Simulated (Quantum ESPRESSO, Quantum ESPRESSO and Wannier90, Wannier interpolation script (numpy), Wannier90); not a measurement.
# 2H MnSeTe monolayer: anomalous Hall and Nernst conductivities from Wannier functions

Aim: the intrinsic anomalous Hall and Nernst conductivities of 2H MnSeTe monolayer, and how far they are converged.

Program: Quantum ESPRESSO and Wannier90. Level of theory: PBE, plane waves, spinors with spin–orbit coupling; Wannier interpolation. Results are calculated unless marked as measured.

Most raw output is cut from this account.

## (1) Starting point

The cell holds 3 atoms: 1 Mn, 1 Se and 1 Te. Its edges and angles: a = 3.414 Å, b = 3.414 Å, c = 16.470 Å, α = 90.0°, β = 90.0°, γ = 120.0°. own sheet built from covalent radii, 13 A of vacuum; start for a relaxation. Vacuum lies along c.

 

## (2) Coarse relaxation

The built sheet is only a guess, so atoms and in-plane cell are relaxed first, cheaply: no spin–orbit coupling and a coarse mesh. The height of the cell is held.

relax.in reads:

```
&control
  calculation = 'vc-relax', prefix = 'w', outdir = './tmp', pseudo_dir = './pseudo', forc_conv_thr = 2e-03, etot_conv_thr = 1e-5, nstep = 45
/
&system
  ibrav = 0, nat = 3, ntyp = 3
  ecutwfc = 86
  occupations = 'smearing', smearing = 'fd', degauss = 0.003675
  nspin = 2
  starting_magnetization(1) = 0.400
/
&electrons
  conv_thr = 1e-09, mixing_beta = 0.4, electron_maxstep = 100
/
&ions
/
&cell
  cell_dofree = '2Dxy', press_conv_thr = 2.0
/
CELL_PARAMETERS angstrom
 3.4143200000 0.0000000000 0.0000000000
 -1.7071600000 2.9568880000 0.0000000000
 0.0000000000 0.0000000000 16.4700000000
ATOMIC_SPECIES
 Mn 1.0 Mn.upf
 Se 1.0 Se.upf
 Te 1.0 Te.upf
ATOMIC_POSITIONS crystal
 Mn 0.0000000000 0.0000000000 0.5054117500
 Se 0.3333333300 0.6666666700 0.6024935200
 Te 0.3333333300 0.6666666700 0.3920947300
K_POINTS automatic
 6 6 1 0 0 0
```

The run is started by

```console
$ OMP_NUM_THREADS=1 mpirun -n 4 pw.x -nk 4 -in relax.in > relax.out
```

Elapsed: 5.4 min, on 4 MPI ranks of Intel Xeon 6975P-C (Granite Rapids), shared host.

Over 13 geometries the lattice constant goes from 3.414 to 3.550 Å and the thickness between the outer atoms from 3.47 to 3.20 Å; the total force ends at 0.0065 eV/Å.

## (3) Relaxation

A finer mesh and a tighter force limit finish the relaxation; a new start also renews the basis for the changed cell.

relax.in reads:

```
&control
  calculation = 'vc-relax', prefix = 'w', outdir = './tmp', pseudo_dir = './pseudo', forc_conv_thr = 4e-04, etot_conv_thr = 1e-5, nstep = 45
/
&system
  ibrav = 0, nat = 3, ntyp = 3
  ecutwfc = 86
  occupations = 'smearing', smearing = 'fd', degauss = 0.003675
  nspin = 2
  starting_magnetization(1) = 0.400
/
&electrons
  conv_thr = 1e-09, mixing_beta = 0.4, electron_maxstep = 100
/
&ions
/
&cell
  cell_dofree = '2Dxy', press_conv_thr = 0.5
/
CELL_PARAMETERS angstrom
 3.5502493380 0.0000000000 0.0000000000
 -1.7751246690 3.0746061164 0.0000000000
 0.0000000000 0.0000000000 16.4700000000
ATOMIC_SPECIES
 Mn 1.0 Mn.upf
 Se 1.0 Se.upf
 Te 1.0 Te.upf
ATOMIC_POSITIONS crystal
 Mn -0.0000000000 -0.0000000000 0.5070591895
 Se 0.3333333333 0.6666666667 0.5935636061
 Te 0.3333333333 0.6666666667 0.3993772044
K_POINTS automatic
 7 7 1 0 0 0
```

Run time: 4.5 min. Hardware: 4 MPI ranks; 18 min of CPU time.

Over 11 geometries the lattice constant goes from 3.550 to 3.595 Å and the thickness between the outer atoms from 3.20 to 3.17 Å; the total force ends at 0.010 eV/Å.

## (4) The state with spin–orbit coupling

Without spin–orbit coupling the anomalous Hall conductivity of a collinear magnet vanishes, so the run uses two-component states. It also sets the energy scale for the windows of the Wannier step. With the coupling on, the direction of the moments lowers the symmetry and decides which components may be finite.

Starting order: parallel moments, majority spin along (0.00, 0.00, 1.00).

scf.in reads:

```
&control
  calculation = 'scf', prefix = 'w', outdir = './tmp', pseudo_dir = './pseudo'
/
&system
  ibrav = 0, nat = 3, ntyp = 3
  ecutwfc = 82
  occupations = 'smearing', smearing = 'fd', degauss = 0.003675
  nbnd = 59
  noncolin = .true., lspinorb = .true.
  starting_magnetization(1) = 0.400, angle1(1) = 0.0000, angle2(1) = 0.0000
/
&electrons
  conv_thr = 1e-09, mixing_beta = 0.4, mixing_mode = 'plain', electron_maxstep = 100
/
CELL_PARAMETERS angstrom
 3.59482261 0.00000000 0.00000000
 -1.79741131 3.11320771 0.00000000
 0.00000000 0.00000000 16.47000000
ATOMIC_SPECIES
 Mn 1.0 Mn.upf
 Se 1.0 Se.upf
 Te 1.0 Te.upf
ATOMIC_POSITIONS crystal
 Mn -0.00000000 -0.00000000 0.50731091
 Se 0.33333333 0.66666667 0.59254252
 Te 0.33333333 0.66666667 0.40014657
K_POINTS automatic
 7 7 1 0 0 0
```

The run is started by

```console
$ OMP_NUM_THREADS=1 mpirun -n 4 pw.x -nk 4 -in scf.in > scf.out
```

The job ended after 88 s (4 MPI ranks).

This step gave:

| Quantity | Value |
| --- | --- |
| Fermi energy | 1.132 eV |
| magnetization | 0, 0, 3.01 μB |
| absolute magnetization | 3.9 μB |

Spin moment in the sphere by atom:

```csv
atom,x (μB),y (μB),z (μB),size
Mn1,0.00,0.00,3.18,3.18
Se2,0.00,0.00,-0.12,0.12
Te3,0.00,0.00,-0.17,0.17
```

The run ends ferromagnetic, in the typed pattern.

## (5) Reference path

A path that lies mostly off the mesh serves as the test of the interpolation.

bands.in reads:

```
&control
  calculation = 'bands', prefix = 'w', outdir = './tmp', pseudo_dir = './pseudo', verbosity = 'low'
/
&system
  ibrav = 0, nat = 3, ntyp = 3
  ecutwfc = 82
  occupations = 'smearing', smearing = 'fd', degauss = 0.003675
  nbnd = 59
  noncolin = .true., lspinorb = .true.
  starting_magnetization(1) = 0.400, angle1(1) = 0.0000, angle2(1) = 0.0000
/
&electrons
  conv_thr = 1e-09, mixing_beta = 0.4, mixing_mode = 'plain', electron_maxstep = 100, diago_full_acc = .true.
/
CELL_PARAMETERS angstrom
 3.59482261 0.00000000 0.00000000
 -1.79741131 3.11320771 0.00000000
 0.00000000 0.00000000 16.47000000
ATOMIC_SPECIES
 Mn 1.0 Mn.upf
 Se 1.0 Se.upf
 Te 1.0 Te.upf
ATOMIC_POSITIONS crystal
 Mn -0.00000000 -0.00000000 0.50731091
 Se 0.33333333 0.66666667 0.59254252
 Te 0.33333333 0.66666667 0.40014657
K_POINTS crystal_b
4
 0.00000000 0.00000000 0.00000000 10
 0.50000000 -0.00000000 0.00000000 10
 0.33333333 0.33333333 0.00000000 10
 0.00000000 0.00000000 0.00000000 10
```

The run is started by

```console
$ OMP_NUM_THREADS=1 mpirun -n 4 pw.x -nk 4 -in bands.in > bands.out
```

Run time: 2 min. Hardware: 4 MPI ranks.

## (6) Non-self-consistent run

This interface needs every point of a uniform mesh, without symmetry, and many empty states for the outer window.

nscf.in reads:

```
&control
  calculation = 'nscf', prefix = 'w', outdir = './tmp', pseudo_dir = './pseudo', verbosity = 'low'
/
&system
  ibrav = 0, nat = 3, ntyp = 3
  ecutwfc = 82
  occupations = 'smearing', smearing = 'fd', degauss = 0.003675
  nbnd = 122
  noncolin = .true., lspinorb = .true.
  starting_magnetization(1) = 0.400, angle1(1) = 0.0000, angle2(1) = 0.0000
  nosym = .true., noinv = .true.
/
&electrons
  conv_thr = 1e-09, mixing_beta = 0.4, mixing_mode = 'plain', electron_maxstep = 100, diago_full_acc = .true.
/
CELL_PARAMETERS angstrom
 3.59482261 0.00000000 0.00000000
 -1.79741131 3.11320771 0.00000000
 0.00000000 0.00000000 16.47000000
ATOMIC_SPECIES
 Mn 1.0 Mn.upf
 Se 1.0 Se.upf
 Te 1.0 Te.upf
ATOMIC_POSITIONS crystal
 Mn -0.00000000 -0.00000000 0.50731091
 Se 0.33333333 0.66666667 0.59254252
 Te 0.33333333 0.66666667 0.40014657
K_POINTS crystal
25
 0.0000000000 0.0000000000 0.0000000000 0.04000000
 0.0000000000 0.2000000000 0.0000000000 0.04000000
 0.0000000000 0.4000000000 0.0000000000 0.04000000
 ... (the rest of the uniform mesh)
```

The run is started by

```console
$ OMP_NUM_THREADS=1 mpirun -n 4 pw.x -nk 4 -in nscf.in > nscf.out
```

Wall time 5.9 min (4 MPI ranks); 24 min of CPU time.

## (7) Overlaps, projections and spin matrices

Overlaps between neighbouring points give spreads and the position operator; the spin matrices serve the spin current.

pw2wan.in reads:

```
&inputpp
  outdir = './tmp', prefix = 'w', seedname = 'w'
  write_mmn = .true., write_amn = .true., write_spn = .true., spn_formatted = .true.
/
```

The run is started by

```console
$ OMP_NUM_THREADS=1 mpirun -n 4 pw2wannier90.x -in pw2wan.in > pw2wannier90.out
```

The job ended after 34 s (4 MPI ranks).

## (8) Wannier90

The subspace is chosen for smoothness across the zone with the frozen states kept; with no localisation steps the functions are the projections of the trial orbitals on that subspace.

w.win reads:

```
num_wann = 28
num_bands = 94
exclude_bands = 1-28
dis_win_max = 20.1
dis_froz_max = 4.13
dis_num_iter = 100
dis_conv_tol = 1e-7
dis_mix_ratio = 0.8
num_iter = 0
conv_tol = 1e-6
conv_window = 4
num_print_cycles = 50
guiding_centres = true
spinors = true
spn_formatted = true
write_u_matrices = true
begin projections
f=-0.000000,-0.000000,0.507311:s;d
f=0.333333,0.666667,0.592543:s;p
f=0.333333,0.666667,0.400147:s;p
end projections
begin unit_cell_cart
ang
 3.59482261 0.00000000 0.00000000
 -1.79741131 3.11320771 0.00000000
 0.00000000 0.00000000 16.47000000
end unit_cell_cart
begin atoms_frac
Mn -0.00000000 -0.00000000 0.50731091
Se 0.33333333 0.66666667 0.59254252
Te 0.33333333 0.66666667 0.40014657
end atoms_frac
mp_grid = 5 5 1
begin kpoints
 0.0000000000 0.0000000000 0.0000000000
 0.0000000000 0.2000000000 0.0000000000
 0.0000000000 0.4000000000 0.0000000000
 ... (the rest of the uniform mesh)
end kpoints
```

The run is started by

```console
$ OMP_NUM_THREADS=1 mpirun -n 4 wannier90.x w > wannier90.out
```

Wannier90's subspace iteration was stopped at its cap, which is common practice; the check of the interpolation is the first test of the model.

This step gave:

```yaml
gauge_invariant_spread: 30.33 Å²
diagonal_spread: 0.06388 Å²
off_diagonal_spread: 13.88 Å²
total_spread: 44.27 Å²
```

## (9) Check of the interpolation

Before any sum the model is held against the path.

w.win reads:

```
(the same file with)
geninterp = true
```

The run is started by

```console
$ OMP_NUM_THREADS=1 postw90.x w > geninterp.out
```

Wannier model against the run's bands. Electronic bands along the path, in eV, zero at the Fermi level; # counts the bands kept:

```csv
point,#12,#13,#14,#15,#16,#17,#18,#19
Γ,-0.67,-0.45,0.77,1.03,1.04,1.52,1.86,2.17
halfway,-1.36,-1.03,-0.99,-0.03,0.10,0.51,1.30,1.47
M,-1.80,-1.33,-1.27,-0.98,0.22,1.06,1.25,1.38
halfway,-2.26,-2.20,-1.28,-1.12,0.32,0.45,1.16,1.34
K,-2.45,-2.40,-1.20,-1.16,-0.25,0.57,1.20,1.31
halfway,-1.44,-1.26,-0.98,-0.67,0.10,0.46,1.07,1.22
Γ,-0.67,-0.45,0.77,1.03,1.04,1.52,1.86,2.17
```

The same for DFT:

```csv
point,#12,#13,#14,#15,#16,#17,#18,#19
Γ,-0.67,-0.45,0.77,1.03,1.04,1.52,1.86,2.17
M,-1.81,-1.34,-1.28,-0.99,0.21,1.05,1.26,1.38
K,-2.46,-2.40,-1.18,-1.16,-0.23,0.57,1.21,1.30
Γ,-0.67,-0.45,0.77,1.03,1.04,1.52,1.86,2.17
```

Numbers from this step:

- miss along the path near the Fermi energy, r.m.s.: 0.013 eV
- miss along the path near the Fermi energy, largest: 0.0573 eV

## (10) Hall conductivity by postw90

postw90 sums the same curvature point by point at zero temperature, here on a coarse mesh as a check of size and sign.

w.win reads:

```
(the same file with)
berry = true
berry_task = ahc
berry_kmesh = 50 50 1
berry_curv_adpt_kmesh = 3
berry_curv_adpt_kmesh_thresh = 50
fermi_energy_min = 0.1318
fermi_energy_max = 2.1318
fermi_energy_step = 0.1
```

The run is started by

```console
$ OMP_NUM_THREADS=1 mpirun -n 4 postw90.x w > ahc.out
```

T = 0 K, mesh [50, 50, 1]. Table of anomalous Hall conductivity, xy by shift of the Fermi energy, zero at the Fermi energy typed for the model:

```csv
shift of the Fermi energy (eV),"anomalous Hall conductivity, xy (e²/h)"
-1.000,-0.334
-0.900,0.37
-0.800,0.636
-0.700,0.388
-0.600,0.044
-0.500,-0.079
-0.400,-0.062
-0.300,-0.059
-0.200,0.029
-0.100,0.151
0.000,-0.022
0.100,-0.308
0.200,-0.406
0.300,-0.318
0.400,-0.369
0.500,-0.863
0.600,-0.866
0.700,-0.839
0.800,-0.73
0.900,-0.333
1.000,0.099
```

The scan is centred on the Fermi energy typed for the model. At zero temperature and on this coarse mesh it is a rough check: at zero shift it gives -0.022 against -0.545 from the script's dense sum, whose Fermi energy is moved by +75 meV.

## (11) Interpolation on dense meshes

The Berry curvature peaks sharply where spin–orbit coupling splits states near the Fermi energy, so the sum is repeated on finer meshes, and a temperature smooths the occupation step.

A script takes Wannier90's subspace and gauge as they are, with no iterations of its own, and reads the exact spin matrices. Pairs of states closer than 0.02 eV are damped in the spin and orbital sums (the key broadening serves the optics alone). Meshes are rounded to multiples of the Wannier mesh, and the results are averaged over the point group, which imposes its zeros and equalities. The cell holds 16.5 Å along the normal, vacuum included. Logs give S/cm of that cell; tables and results give the sheet's conductance, and components with a current or field along the normal have no meaning. The axis is that of the majority spin, which the programs print as a positive magnetization.

berry.in reads:

```
seed = w
model = wannier90
reduce_mesh = true
fermi_energy = 1.13185
temperature = 300
threads = 4
electrons = 19
moments = -0.000 -0.000 3.183  0.000 -0.000 -0.117  -0.000 0.000 -0.171
meshes = 55 55 1  110 110 1  170 170 1
outer_window = -12.95 20.1
frozen_window = -12.95 4.13
broadening = 0.05
plane = -0.5 -0.5 -0.0  1 0 0  0 1 0
plane_points = 61
node_window = 0.2
node_mesh = 14
```

The run is started by

```console
$ python berry.py berry.in
```

Counting electrons on the dense mesh moves the Fermi energy by +75 meV from the typed one; the mesh and smearing of the self-consistent run and the miss of the model all enter. All sums of the script use the moved value.

The model follows the run's bands within 1.5 eV of the Fermi energy to 13 meV r.m.s. and 57 meV at worst, inside the 50 and 400 meV that were set as limits.

On the meshes from coarse to fine the Hall conductance at 300 K reads -0.534, -0.537 and -0.545 e²/h. The last step changes it by about 1 %, so at the Fermi energy the sum has settled for this model.

On the meshes from coarse to fine the spin Hall component z:xy at 300 K reads 0.256, 0.250 and 0.256 (hbar/e) e²/h. The last step changes it by about 2 %, so at the Fermi energy the sum has settled for this model.

T = 300 K, mesh [170, 170, 1]. Anomalous Hall conductivity, xy against shift of the Fermi energy, zero at the neutral filling:

shift of the Fermi energy (eV), anomalous Hall conductivity, xy (e²/h) and a bar from the least value:
```
    -1.50      -0.47 ##############
    -1.35      -1.51 
    -1.20      -0.68 ###########
    -1.05      -0.05 ####################
    -0.95       0.46 ###########################
    -0.80       0.45 ##########################
    -0.65       0.01 #####################
    -0.50      -0.07 ###################
    -0.35      -0.05 ####################
    -0.20       0.16 #######################
    -0.05      -0.18 ##################
     0.00      -0.55 #############
     0.05      -0.41 ###############
     0.20      -0.32 ################
     0.35      -0.79 ##########
     0.50      -0.82 #########
     0.65      -0.78 ##########
     0.80      -0.43 ###############
     0.95       0.71 ##############################
     1.05       0.04 #####################
     1.20      -1.11 #####
     1.35      -0.75 ##########
     1.50      -0.15 ##################
```

T = 300 K, mesh [170, 170, 1]. Table of spin Hall conductivity, z:xy by shift of the Fermi energy, zero at the neutral filling:

shift of the Fermi energy (eV), spin Hall conductivity, z:xy ((hbar/e) e²/h) and a bar from the least value:
```
    -1.50     -0.605 ##
    -1.40     -0.701 
    -1.35     -0.722 
    -1.25      0.043 ##############
    -1.20      0.536 #######################
    -1.10      0.911 ##############################
    -1.00      0.728 ###########################
    -0.95      0.648 #########################
    -0.85      0.475 ######################
    -0.75      0.270 ##################
    -0.70      0.185 #################
    -0.60      0.082 ###############
    -0.55      0.063 ##############
    -0.45      0.052 ##############
    -0.35      0.041 ##############
    -0.30      0.028 ##############
    -0.20     -0.058 ############
    -0.10     -0.110 ###########
    -0.05      0.108 ###############
     0.00      0.256 ##################
     0.05      0.220 #################
     0.10      0.211 #################
     0.20      0.333 ###################
     0.30      0.590 ########################
     0.35      0.472 ######################
     0.45      0.318 ###################
     0.55      0.344 ####################
     0.60      0.392 ####################
     0.70      0.386 ####################
     0.75      0.328 ###################
     0.85      0.138 ################
     0.95     -0.286 ########
     1.00     -0.329 #######
     1.10      0.298 ###################
     1.20      0.526 #######################
     1.25      0.566 ########################
     1.35      0.479 ######################
     1.40      0.486 ######################
     1.50      0.601 ########################
```

Sign(Ω) log10(1 + |Ω|/Å²), Ω along z of the filled states over k along [1.0, 0.0, 0.0] and k along [0.0, 1.0, 0.0].

Ten even steps from '0' (-1.07) to '9' (1.10), each cell a mean:
```
466777766777765332222232222223
335667777777665332222333322222
233566677777665432222333333222
223345666555665433222333333322
222344544555445443322233333332
222345678655557754322223333333
222346789630036976643222222222
222347779864346898765322222222
223346779984334689877533222222
233345679975433457997654333222
333445589875433344788965443333
655555558645333333364774555556
666666654631333333342364566666
777777765562035454462066467777
777777777546545888983466467777
666666677765568899998875467776
666666666776546977777974567776
666666666777665556777655566777
776665666777665444455444456677
777666666777765433333333334667
677766666777765333222222233456
667777666777765332222222222335
```
Columns: k along [1.0, 0.0, 0.0] from -0.5 to 0.5; rows upwards: k along [0.0, 1.0, 0.0] from -0.5 to 0.5.

## (12) Spin Hall conductivity by postw90

postw90 gives one component by its own formula, as a check of size and sign.

w.win reads:

```
(the same file with)
berry = true
berry_task = shc
shc_method = qiao
berry_kmesh = 50 50 1
shc_alpha = 1
shc_beta = 2
shc_gamma = 3
kubo_adpt_smr = false
kubo_smr_fixed_en_width = 0.02
fermi_energy_min = 0.1318
fermi_energy_max = 2.1318
fermi_energy_step = 0.1
```

The run is started by

```console
$ OMP_NUM_THREADS=1 mpirun -n 4 postw90.x w > shc.out
```

T = 0 K, mesh [50, 50, 1]. The spin Hall conductivity, z:xy by shift of the Fermi energy, zero at the Fermi energy typed for the model:

```csv
shift of the Fermi energy (eV),"spin Hall conductivity, z:xy ((hbar/e) e²/h)"
-1.000,0.978
-0.900,0.67
-0.800,0.497
-0.700,0.3
-0.600,0.139
-0.500,0.054
-0.400,0.047
-0.300,0.043
-0.200,-0.002
-0.100,-0.114
0.000,0.014
0.100,0.175
0.200,0.232
0.300,0.308
0.400,0.498
0.500,0.29
0.600,0.088
0.700,0.414
0.800,0.368
0.900,0.182
1.000,-0.054
```

The scan is centred on the Fermi energy typed for the model. At zero temperature and on this coarse mesh it is a rough check: at zero shift it gives 0.014 against 0.256 from the script's dense sum, whose Fermi energy is moved by +75 meV.

## (13) A check by hand

The log gives -128.2 S/cm for a cell 16.47 Å high. A sheet's conductance is that value times the height: -128.2 S/cm × 16.47×10⁻⁸ cm = -2.112×10⁻⁵ S. One quantum is e²/h = 3.874×10⁻⁵ S, so the sheet carries -0.545 e²/h, whatever the vacuum.

## (14) What came out

```yaml
state: ferromagnetic
anomalous_hall_conductivity_at_300_k_sigma_xy: -0.545 e²/h
anomalous_nernst_conductivity_at_300_k: 0.34 nA/K, in doubt
spin_hall_conductivity_z_xy_spin_current_field_at_300_k: 0.256 (hbar/e) e²/h
wannier_functions: 28, miss along the path 13 meV r.m.s. near the Fermi energy
```

At 300 K the intrinsic Hall conductivity of the sheet is -0.545 e²/h. The spin Hall conductivity z:xy is 0.256 (hbar/e) e²/h. In doubt: the Nernst value (not converged in the mesh; not checked against a second model). A shift of the Fermi energy by ±0.1 eV moves the largest component between -0.545 and 0.307 e²/h, so doping, disorder or another functional can change it much. The curvature is concentrated in small spots (up to 310 Å² on the map), which is why the sums need dense meshes. In the results only the spin Hall component with the spin along the moments is given; where spin–orbit splittings are small, it also hangs on the damping of close pairs (0.02 eV here). Only the intrinsic part is computed; wherever there are carriers, scattering adds side-jump and skew parts of either sign. The typed magnetic state was kept; it was not shown to be the lowest, and a real sample may order otherwise.

[Logs and program files are shortened in this print: banners, set-up blocks, solver, clock and traceback lines can be left out without a mark of their own.]

[Logs are printed without paths, hosts, clocks, repeated set-up lines and the standing remarks that a program may print on its own settings, such as how far it seeks lower states.]

[Hosts, paths, dates, database ids (printed as entryN), source tags and the programs' standing remarks are cut or masked in the printed files.]

[Where a cell is said to come from a database of computed structures, the database is the Materials Project.]

[Lattice constants of own cells that a recipe calls measured were typed without a cited source.]

[This study's Quantum ESPRESSO runs used version 7.5.]
